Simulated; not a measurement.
# Simulated STM of Rh(111)-(2x1)-Au surface alloy, part 3 of 3

Wanted: filled- and empty-state images of Rh(111)-(2x1)-Au surface alloy.

Plane-wave DFT, PBE, built-in PAW (the session's first sound run).

So far, work function, upper face (eV): step 2 (relaxing the slab) 5.29; step 3 (images and spectra) 5.29.

### 4. A changed input

Level of this step: plane-wave DFT, PBE, built-in PAW; Tersoff-Hamann images.

A run with a changed input: it repeats the earlier run that gave the images with kpoints.mp_grid.grid from [12, 24, 1] to [4, 7, 1]; its output block differs too.

Contents of input.yaml:

```yaml
crystal:
  lattice:
    - [5.3740115369, 0.0, 0.0]
    - [1.3435028843, 2.3270152556, 0.0]
    - [0.0, 0.0, 23.8817930688]
  atoms:
    - { symbol: Rh, position: [0.0, 0.0, 0.3559196739] }
    - { symbol: Rh, position: [0.5, 0.0, 0.3559196739] }
    - { symbol: Rh, position: [0.16666667, 0.33333333, 0.4477859343] }
    - { symbol: Rh, position: [0.66666667, 0.33333333, 0.4477859343] }
    - { symbol: Rh, position: [0.330975178, 0.669024822, 0.5389352742] }
    - { symbol: Rh, position: [0.8335648081, 0.6664351919, 0.5390865779] }
    - { symbol: Rh, position: [0.0011588101, -0.0011588101, 0.6315877329] }
    - { symbol: Au, position: [0.5015209429, -0.0015209429, 0.6445688444] }
kpoints:
  mp_grid: { grid: [4, 7, 1] }
hamiltonian:
  xc: pbe
scf:
  occupations: { method: fermi_dirac, width: 0.05 }
  convergence: { dr2_threshold: 1.0e-09 }
  n_extra_bands: 18
efield:
  axis: 3
  dipole_correction: true
  ramp_position: 0.97
  ramp_width: 0.06
output:
  band_densities: [{ e_range: [-0.5, 0] }, { e_range: [0, 0.5] }]
  write_potential: true
  write_density: true
  volumetric_format: npy
```

Run with:

```console
$ dft run input.yaml --threads 4 --pin off --max-ram 6144MiB --backend cpu --events-out ev --progress --plain --runs-dir out
```

Numbers of over 12 decimals in the logs are rounded to 6 here.

The log of the run:

```text
Warning: crystal.symmetry: narrowed to the stabiliser of the k-point mesh — unitary ops 2 → 1; excluded 1 operation that carries a point of the 4×7×1 mesh (shift [0, 0, 0]) off the mesh (the run samples exactly the mesh kpoints.mp_grid names, as under crystal.symmetry.detect: false, and its converged state has the mesh's symmetry, not the crystal's; ε∞, the Born charges and the force constants of a linear response (`dielectric:` by the response, `phonons.method: dfpt`) are averaged over those of the crystal's operations that the state keeps within a tolerance, where `mesh_tensors`, `unaveraged_element` or `gamma_mean_max_change_ev_ang2` stands beside them; [rest of the remark cut]
[...]
Crystal: 8 atoms, lattice volume = 298.652 Å³
Basis set: ecut = 420 eV, 5837 PW (Γ)
Bands: 87, of which v1, the nominal top of the filled ones, is band 69 counted from 1 (68 counted from 0)
Symmetry: 1 space group operations
k-points: 15 of 28 (time reversal used)
[...]
SCF iter   1: F=—  HF=-57966.816789 eV  |F-HF|=—  |Δ(HF+E_count)|=         —  Δρ=1.82e-2  dr2=1.32e1  ethr=1.77e-3  p=0.023 e·Å  D=1.42e-2 V/Å  ΔV_dip=-0.34 eV  dr2_dipole=5.57e0  V_vac-E_F(+/−)=4.80/5.14 eV  ⟨swp⟩=8.5  Hψ=6425  notcnv=0  defer=29
[...]
SCF iter  12: F=-57966.682009 eV  HF=-57966.682009 eV  |F-HF|=1.55e-9  |Δ(HF+E_count)|=   5.64e-8  Δρ=4.35e-7  dr2=9.99e-10  ethr=1.00e-12  p=-0.012 e·Å  D=-7.32e-3 V/Å  ΔV_dip=0.17 eV  dr2_dipole=6.27e-11  V_vac-E_F(+/−)=5.34/5.16 eV  ⟨swp⟩=14.0  Hψ=6028  notcnv=0
SCF 1 converged in 12 iterations: F = -57966.682009 eV  dr2 = 9.99e-10
[...]
SCF converged after 12 iterations
Free energy (F): -57966.682009 eV
[...]
Internal energy: -57966.577319 eV  (E = F + TS)
E sigma→0 (E₀):  -57966.629664 eV
Entropy (-TS):   -0.104690 eV (-13.086 meV/atom)
Fermi energy:    5.117493 eV
Dipole field:    D = -0.007313 V/Å  (p = -0.012070 e·Å, saw-weighted, corrected)
Work function:   Φ+ = 5.3360 eV   Φ− = 5.1614 eV
[...]
--- Band table (eV; the first three rows and the last of 15) ---
  k-point 0: bands = [... 65 lower, 4.8140, 4.8985, 4.9660, 5.3182, 5.4018, 5.4827, 5.5097, 5.6665, ... 14 higher]
  k-point 1: bands = [... 65 lower, 4.1453, 4.3985, 4.6506, 4.7906, 4.9005, 5.1115, 5.2228, 5.4769, ... 14 higher]
  k-point 2: bands = [... 65 lower, 4.2898, 4.5004, 4.5774, 4.7350, 4.9336, 5.0608, 5.4965, 5.6594, ... 14 higher]
  k-point 14: bands = [... 65 lower, 4.5504, 4.9019, 5.2571, 5.3476, 5.5298, 5.6312, 5.8214, 6.4980, ... 14 higher]
--- Band densities, each state counted as filled ---
  window                                       electrons  max residual (eV)  cut levels
  e_range: [-0.5, 0]                            6.000000             5.1e-6           0
  e_range: [0, 0.5]                             6.000000             3.0e-4           0
```

Elapsed: 21 s, on 4 threads of AMD EPYC 7R43, shared host; peak memory 1.1 GiB.

```csv
quantity,this run,earlier run,difference
"work function, upper face (eV)",5.336,5.286,0.050
"work function, lower face (eV)",5.161,5.145,0.016
dipole along the normal (e·Å),-0.01207,-0.009707,-0.0024
decay constant at -0.5 V (Å⁻¹),1.205,1.243,-0.038
"corrugation at -0.5 V, setpoint from 3.5 Å (Å)",0.07353,0.06606,0.0075
decay constant at +0.5 V (Å⁻¹),1.216,1.169,0.047
"corrugation at +0.5 V, setpoint from 3.5 Å (Å)",0.09771,0.04407,0.054
```

What moves beyond 0.01 in its unit (for the dipole 0.5 % and 5e-5 e·Å, for corrugations under 0.1 Å a tenth of their size): dipole along the normal (-0.00236 e·Å), corrugation at +0.5 V, setpoint from 3.5 Å (+0.0536 Å), work function, upper face (+0.0503 eV), decay constant at +0.5 V (+0.0471 Å⁻¹) and decay constant at -0.5 V (-0.0383 Å⁻¹), among others.

The change shows in the results, which are not taken further.

### 5. Varying the input: scf.eigensolver.kind = "davidson"

Another changed input: it repeats the earlier run that gave the images with scf.eigensolver.kind to davidson; its output block differs too.

Changes to input.yaml since step 4:

```diff
@@ -15,3 +15,3 @@
 kpoints:
-  mp_grid: { grid: [4, 7, 1] }
+  mp_grid: { grid: [12, 24, 1] }
 hamiltonian:
@@ -22,2 +22,3 @@
   n_extra_bands: 18
+  eigensolver: { kind: davidson }
 efield:
```

The log of the run:

```text
[...]
Crystal: 8 atoms, lattice volume = 298.652 Å³
Basis set: ecut = 420 eV, 5837 PW (Γ)
Bands: 87, of which v1, the nominal top of the filled ones, is band 69 counted from 1 (68 counted from 0)
Symmetry: 2 space group operations
[...]
k-points: 85 of 288 (time reversal used)
[...]
SCF iter   1: F=—  HF=-57966.754276 eV  |F-HF|=—  |Δ(HF+E_count)|=         —  Δρ=1.98e-2  dr2=1.70e1  ethr=1.77e-3  p=0.023 e·Å  D=1.42e-2 V/Å  ΔV_dip=-0.34 eV  dr2_dipole=7.11e0  V_vac-E_F(+/−)=4.79/5.13 eV  ⟨swp⟩=13.5  Hψ=33457  notcnv=0  reapply=7
[...]
SCF iter  12: F=-57966.604300 eV  HF=-57966.604300 eV  |F-HF|=7.28e-12  |Δ(HF+E_count)|=   1.20e-9  Δρ=1.95e-7  dr2=2.84e-10  ethr=3.67e-12 (applied; sched 1.25e-12)  p=-0.010 e·Å  D=-5.88e-3 V/Å  ΔV_dip=0.14 eV  dr2_dipole=2.38e-11  V_vac-E_F(+/−)=5.29/5.15 eV  ⟨swp⟩=2.7  Hψ=13658  notcnv=0  defer=4
SCF 1 converged in 12 iterations: F = -57966.604300 eV  dr2 = 2.84e-10
[...]
SCF converged after 12 iterations
Free energy (F): -57966.604300 eV
[...]
Internal energy: -57966.498854 eV  (E = F + TS)
E sigma→0 (E₀):  -57966.551577 eV
Entropy (-TS):   -0.105446 eV (-13.181 meV/atom)
Fermi energy:    5.138635 eV
Dipole field:    D = -0.005881 V/Å  (p = -0.009706 e·Å, saw-weighted, corrected)
Work function:   Φ+ = 5.2857 eV   Φ− = 5.1453 eV
[...]
--- Band table (eV; the first three rows and the last of 85) ---
  k-point 0: bands = [... 65 lower, 4.8261, 4.9070, 4.9835, 5.3336, 5.4183, 5.5093, 5.5234, 5.6970, ... 14 higher]
  k-point 1: bands = [... 65 lower, 4.6615, 4.8757, 5.1143, 5.1871, 5.3093, 5.4632, 5.5180, 5.6020, ... 14 higher]
  k-point 2: bands = [... 65 lower, 4.5224, 4.7611, 4.8468, 4.9363, 5.2157, 5.3054, 5.4635, 5.5449, ... 14 higher]
  k-point 84: bands = [... 65 lower, 4.4266, 4.8151, 5.3217, 5.5112, 5.6824, 5.8107, 6.0039, 7.5839, ... 14 higher]
--- Band densities, each state counted as filled ---
  window                                       electrons  max residual (eV)  cut levels
  e_range: [-0.5, 0]                            5.729167             7.8e-6           0
  e_range: [0, 0.5]                             6.694444             4.5e-4           0
```

It took 1.9 min on 4 threads; peak memory 2.1 GiB; 7.5 min of CPU time.

Numbers from this step:

- dipole along the normal: -0.009706 e·Å
- step between the vacuum levels: 0.1404 eV

Tip height over the top atom over a1 and a2. Constant current at the density 2.957e-05 e/Å^3, sample bias -0.5 V.

Ten even steps from '0' (3.468 Å) to '9' (3.534 Å):
```
986410135677655689
986420024677655678
886420014677665678
876420013567665567
765420012456665566
665320002356655556
554310001345555555
543210001234555555
543110011234455665
542100012233456666
542100112333456676
642000123333456777
753100134444456788
863100134554456788
864100135655456799
975200135666556799
985310135676556799
986310135777656789
```
Columns: a1 from 0 to 0.944; rows upwards: a2 from 0 to 0.944.

Tip height over the top atom over a1 and a2. Constant current at the density 4.143e-05 e/Å^3, sample bias +0.5 V.

Ten even steps from '0' (3.477 Å) to '9' (3.521 Å):
```
777655689987422246
777655678987421235
677665678887421124
567665567876420013
456665556776420002
345655556666420001
235555555665421000
124555555555421000
123455655554432100
123456666554332211
222356676654332222
323356777654333333
433356788764333444
544456788865333455
655456799875433456
765556799976433456
776556799986432456
777656789986422356
```
Columns: a1 from 0 to 0.944; rows upwards: a2 from 0 to 0.944.

```csv
quantity,this run,earlier run,difference
"work function, upper face (eV)",5.286,5.286,-1.2e-5
"work function, lower face (eV)",5.145,5.145,1.6e-6
dipole along the normal (e·Å),-0.009706,-0.009707,9.1e-7
decay constant at -0.5 V (Å⁻¹),1.243,1.243,1.9e-6
"corrugation at -0.5 V, setpoint from 3.5 Å (Å)",0.06606,0.06606,1.9e-7
decay constant at +0.5 V (Å⁻¹),1.169,1.169,-2.6e-7
"corrugation at +0.5 V, setpoint from 3.5 Å (Å)",0.04407,0.04407,7.4e-7
```

Nothing in the table moves by 0.01 in its unit (for the dipole 0.5 % and 5e-5 e·Å).

### 6. What came out

```
work function                                                         : 5.29 eV
filled states, sample bias -0.1 V, setpoint the mean density at 3.5 Å : corrugation 0.22 Å, highest over Rh
filled states, sample bias -0.5 V, setpoint the mean density at 3.5 Å : corrugation 0.066 Å, highest over Rh
filled states, sample bias -1 V, setpoint the mean density at 3.5 Å   : corrugation 0.082 Å, highest over Au
empty states, sample bias +0.1 V, setpoint the mean density at 3.5 Å  : corrugation 0.21 Å, highest over Rh
empty states, sample bias +0.5 V, setpoint the mean density at 3.5 Å  : corrugation 0.044 Å, highest over Au
empty states, sample bias +1 V, setpoint the mean density at 3.5 Å    : corrugation 0.058 Å, highest over Au
```

What this shows: The bright spots lie over Rh or, by bias and height, over Au in the filled states and over Rh or, by bias and height, over Au in the empty states, with corrugations from 0.044 to 0.22 Å. Between 3 and 5 Å the density falls as exp(−2κz) with κ from 1.15 to 1.26 Å⁻¹, so the current drops by a factor of 9.9 to 13 per ångström. Windows of 0.1 eV or less hold few states of the mesh, so their images are sensitive to sampling. The Tersoff-Hamann model takes an s-wave tip and leaves out forces between tip and sample. The in-plane cell was held at the value typed in, not relaxed. Spin-orbit coupling is left out, which matters for the bands of elements this heavy.

[Logs are printed without paths, hosts, clocks, repeated set-up lines and the standing remarks that a program may print on its own settings, such as how far it seeks lower states.]

[Hosts, paths, dates, database ids (printed as entryN), source tags and the programs' standing remarks are cut or masked in the printed files.]
